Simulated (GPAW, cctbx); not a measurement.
# Bonding in ReSnPb as X-rays see it

Question: by how much does bonding change the X-ray structure factors of ReSnPb, how firmly does DFT give the change, and what does a routine refinement make of it?

The cell comes from substitution in a known structure type and wasn't matched to any measured phase. All numbers below are calculated.

### 1. Relax the structure

The density hangs on the geometry, so cell and atoms are relaxed first, with the symmetry held. The cutoff is set higher than for the density because stress converges slowly with plane waves.

Settings: GPAW 26.7.0, PBE, 570 eV, 5×5×3 k-points (along the axes of the calculation cell), Fermi–Dirac width 0.1 eV, BFGS to 0.03 eV/Å.

```text
cell
1.0
     3.838000000    0.000000000    0.000000000
     0.000000000    3.838000000    0.000000000
     0.000000000    0.000000000    8.343000000
Pb Re Sn
2 2 2
Direct
0.500000000 0.000000000 0.762400000
0.000000000 0.500000000 0.237600000
0.500000000 0.000000000 0.380800000
0.000000000 0.500000000 0.619200000
0.500000000 0.500000000 0.000000000
0.000000000 0.000000000 0.000000000
```

```console
$ OMP_NUM_THREADS=1 mpirun -n 4 gpaw python run.py > gpaw.log
```

```text
BFGS:    0      -25.732078        7.411967
BFGS:    1      -27.509727        5.602086
BFGS:    2      -29.269279        3.420685
BFGS:    3      -30.259005        1.359711
...
BFGS:   23      -33.223750        0.214493
BFGS:   24      -33.232494        0.125839
BFGS:   25      -33.233011        0.013253
cell  3.6920 3.6920 12.0135  90.00 90.00 90.00
volume 163.752 A^3, largest force 0.009 eV/A, largest stress 0.05 GPa
```

The cell moved far, while the k-mesh and basis were chosen for the start, so the final shape may be somewhat biased.

After 25 steps the volume has changed by +33.2 % and the energy by -7.501 eV; the largest stress left is 0.05 GPa. It took 9.2 min on 4 cores of Arm Neoverse V2 (shared host), peak memory 1.6 GiB.

Relaxed structure: P4/nmm (no. 129, origin choice 1), a = 3.6920 Å, b = 3.6920 Å, c = 12.0135 Å, α = 90.00°, β = 90.00°, γ = 90.00°.

| atom | mult. | x | y | z |
| --- | --- | --- | --- | --- |
| Pb1 | 2 | 1/2 | 0 | 0.7008 |
| Re1 | 2 | 1/2 | 0 | 0.4619 |
| Sn1 | 2 | 1/2 | 1/2 | 0 |

### 2. The all-electron density

X-rays see the whole electron density, so the PAW density is rebuilt with its core regions. Subtracting spherical free atoms from the same code cancels the cores and leaves the deformation density Δρ, the part due to bonding.

Settings: PBE, 450 eV, 6×6×2 k-points (along the axes of the calculation cell), Fermi–Dirac width 0.1 eV; primitive cell of 6 atoms.

```console
$ OMP_NUM_THREADS=1 mpirun -n 4 gpaw python run.py > gpaw.log
```

```text
|iter:   1|       0s |  -33.637222 | +0.15 |       |
|iter:   2|       2s |  -33.430375 | -1.56 | -1.38 |
|iter:   3|       3s |  -36.024581 | -1.39 | -1.43 |
...
|iter:  14|      17s |  -32.848292c| -6.87 | -5.32c|
|iter:  15|      18s |  -32.848294c| -7.34 | -5.78c|
|iter:  16|      19s |  -32.848295c| -7.60c| -5.97c|
```

```text
grid (40, 40, 120)  electrons 414.000  moved by bonding 1.277 e
deformation density beyond 0.5 A of the nuclei: max 0.138, min -0.280 e/A^3
atom        x       y       z   Voronoi charge  moment
Pb1    0.5000  0.0000  0.7008      0.096       0.00
Pb2    0.0000  0.5000  0.2992      0.096       0.00
Re3    0.5000  0.0000  0.4619     -0.092       0.00
Re4    0.0000  0.5000  0.5381     -0.092       0.00
Sn5    0.5000  0.5000  0.0000     -0.005       0.00
Sn6    0.0000  0.0000  0.0000     -0.005       0.00
mean inner potential of superposed free atoms 21.078 V
total magnetic moment 0.000 muB
```

Deformation density in a plane through the shortest contact of the Sn atom at the origin, in 0.01 e/Å³ (clipped at ±99); x from -1.6 to 4.2 Å, y from 2.4 down to -2.4 Å:

```text
  5   8   1  -2   .   .  -2   7   7  -2   .   .  -2   1   8   5
  3   4   1  -3  -3  -4  -1   3   3  -1  -4  -3  -3   1   4   3
  1   1   1   4   6   5   2   1   1   2   5   6   4   1   1   1
  1   0   2   6   9   7   3   0   0   3   7   9   6   2   0   1
  1   2   1   0   0   0   1   2   2   1   0   0   0   1   2   1
  4   6   0  -5   .  -4  -2   6   6  -2  -4   .  -5   0   6   4
  6   9   1   .   .   .  -1   8   8  -1   .   .   .   1   9   6
  4   6   0  -5   .  -4  -2   6   6  -2  -4   .  -5   0   6   4
  1   2   1   0   0   0   1   2   2   1   0   0   0   1   2   1
  1   0   2   6   9   7   3   0   0   3   7   9   6   2   0   1
  1   1   1   4   6   5   2   1   1   2   5   6   4   1   1   1
  3   4   1  -3  -3  -4  -1   3   3  -1  -4  -3  -3   1   4   3
  5   8   1  -2   .   .  -2   7   7  -2   .   .  -2   1   8   5
```

Atoms in or within 0.15 Å of the plane: Sn (0.0, 0.0), Sn (2.6, 0.0) Å. Dots mark points within about 0.45 Å of a nucleus; large values next to them are atomic features.

Re gains most (-0.09 e) and Pb loses most (+0.10 e), which isn't the order of electronegativity: valence and coordination count too, and Voronoi cells cut space at the midplane whatever the atoms' sizes. Along the shortest contact from the Sn atom at the map's origin, Sn–Sn at 2.61 Å, Δρ is +0.10 e/Å³ at the midpoint: a bond charge, the mark of covalency. At the midpoints of other shortest contacts it is +0.11 (Re–Re, 2.77 Å) and +0.03 (Pb–Re, 2.87 Å) e/Å³. Point values carry grid noise of about 0.01 e/Å³. The run needed 16 iterations, 25 s.

### 3. Structure factors

The Fourier components of Δρ, added to those of the free atoms, give the static X-ray structure factors; the Mott–Bethe relation turns them into the Fourier components V of the potential that fast electrons feel.

```text
static structure factors of the conventional cell: F in electrons, V (Mott-Bethe) in volts
   h  k  l      d  |F| table  |F| free   |F| DFT   change   |V| free  |V| DFT  change %
   0  0  1 12.0135    94.912    94.914    94.982    0.068     2.771    2.496     -9.9
   0  0  2  6.0068    93.923    94.026    94.448    0.422     5.482    5.056     -7.8
   0  0  3  4.0045   106.906   106.866   106.836   -0.030     5.130    5.144      0.3
   1  0  1  3.5291   109.454   109.355   109.389    0.034     3.932    3.921     -0.3
   1  0  2  3.1454    23.256    23.222    23.219   -0.003     0.738    0.739      0.1
   0  0  4  3.0034   207.787   207.750   208.171    0.420     8.162    8.056     -1.3
   1  0  3  2.7144   169.960   169.872   169.692   -0.180     5.631    5.668      0.7
   1  1  0  2.6106   186.787   186.638   186.752    0.114     5.220    5.198     -0.4
   1  1  1  2.5511   247.220   247.110   246.816   -0.294     8.833    8.887      0.6
   0  0  5  2.4027   103.763   103.677   103.542   -0.135     2.411    2.432      0.9
   1  1  2  2.3943    80.470    80.522    80.519   -0.003     3.213    3.213      0.0
   1  0  4  2.3298   231.028   230.874   230.442   -0.433     7.106    7.172      0.9
   1  1  3  2.1869    61.989    61.879    61.741   -0.137     2.654    2.672      0.7
   1  0  5  2.0138   108.175   107.989   107.602   -0.388     3.125    3.169      1.4
```

The largest X-ray change is -0.43 e on 104, 0.2 % of |F|. For electrons V goes as (Z − F)/g², so a change of F counts against Z − F, which is small at low angle and wherever the atoms' terms cancel: |V| of 001 moves by -9.9 % (2.77 to 2.50 V) against +0.1 % in |F|. The last three rows still change by up to 0.43 e; the table stops while the angles are still low. The tabulated Hartree–Fock atoms differ from the free DFT atoms by up to 0.19 e, so the choice of reference atom matters too.

### 4. The functional ladder

The same geometry is run with other functionals, to see whether the bonding signal is larger than the spread between approximations. Free atoms are LDA for LDA and PBE otherwise. Any other changed setting is in the row's label.

| run | ΔF 104 (e) | ΔF 002 (e) | ΔF 004 (e) | q(Re) (e) | moved (e) | time |
| --- | --- | --- | --- | --- | --- | --- |
| PBE | -0.433 | +0.422 | +0.420 | -0.092 | 1.277 | 25 s |
| LDA | -0.419 | +0.404 | +0.424 | -0.087 | 1.218 | 24 s |
| revPBE | -0.431 | +0.429 | +0.420 | -0.095 | 1.303 | 25 s |

At the base's settings ΔF(104) spans -0.433 to -0.419 e, a spread of 3 % of the PBE value; over the three listed reflections the spread is at most 6 %, so sign and size hold across the functionals. Times are from shared hosts.

### 5. Refining ordinary atoms against data with bonding

Routine crystallography fits spherical atoms. To see the bias, intensities are simulated from tabulated atoms plus the DFT change ΔF, so that bonding alone can misfit (7400 reflections of the full sphere, merged to the counts below, to 0.45 Å, 0.5 % proportional noise plus counting noise, assumed isotropic U as listed, Δρ smeared by the mean U) and refined with cctbx over different ranges.

```
                    range  data      R1  GooF  U Pb1 (true 0.0064)  U Re1 (true 0.0066)  U Sn1 (true 0.0078)  largest shift (Å)  Δρ max, min (e/Å³)
                 all data   626  0.0031  0.91               0.0064               0.0066               0.0078             0.0000         0.59, -0.58
 low resolution, d > 0.84   119  0.0021  0.99               0.0064               0.0066               0.0078             0.0002         0.22, -0.19
     high order, d < 0.75   467  0.0037  0.88               0.0064               0.0066               0.0078             0.0000         0.52, -0.56
occupancies free, d > 0.7   194  0.0023  0.98               0.0064               0.0066               0.0078             0.0001         0.28, -0.31
```

With all data GooF is 0.91, so at this noise the bonding hardly shows; the top residual peak lies 1.18 Å from Pb and 3.04 Å from Sn. No U is off by more than 3 s.u. at low resolution. With Pb1 held at 1 and the scale free, the other occupancies refine to Re1 1.001(0.001) and Sn1 1.000(0.001), within three s.u. of full.

### 6. Answer

Bonding moves 1.28 e in the primitive cell of ReSnPb and changes the structure factors of the conventional cell in the table above by at most 0.43 e (104, 0.2 %), and among reflections above 2 % of the strongest by up to 0.4 % (002). The shortest bond, Sn–Sn, has Δρ = +0.10 e/Å³ at its midpoint, a covalent bond charge. At the base's settings ΔF(104) spans -0.433 to -0.419 e, a spread of 3 % of the PBE value; over the three listed reflections the spread is at most 6 %, so sign and size hold across the functionals. With all data GooF is 0.91, so at this noise the bonding hardly shows. Limits: static density, frozen cores, no spin–orbit coupling.

[Outputs are excerpts: Python notices, other lines and further rows are left out; steps that failed or that the build refused (PBEsol, TPSS) are not shown.]

[Logs are printed without paths, hosts, clocks, repeated set-up lines and the standing remarks that a program may print on its own settings, such as how far it seeks lower states.]
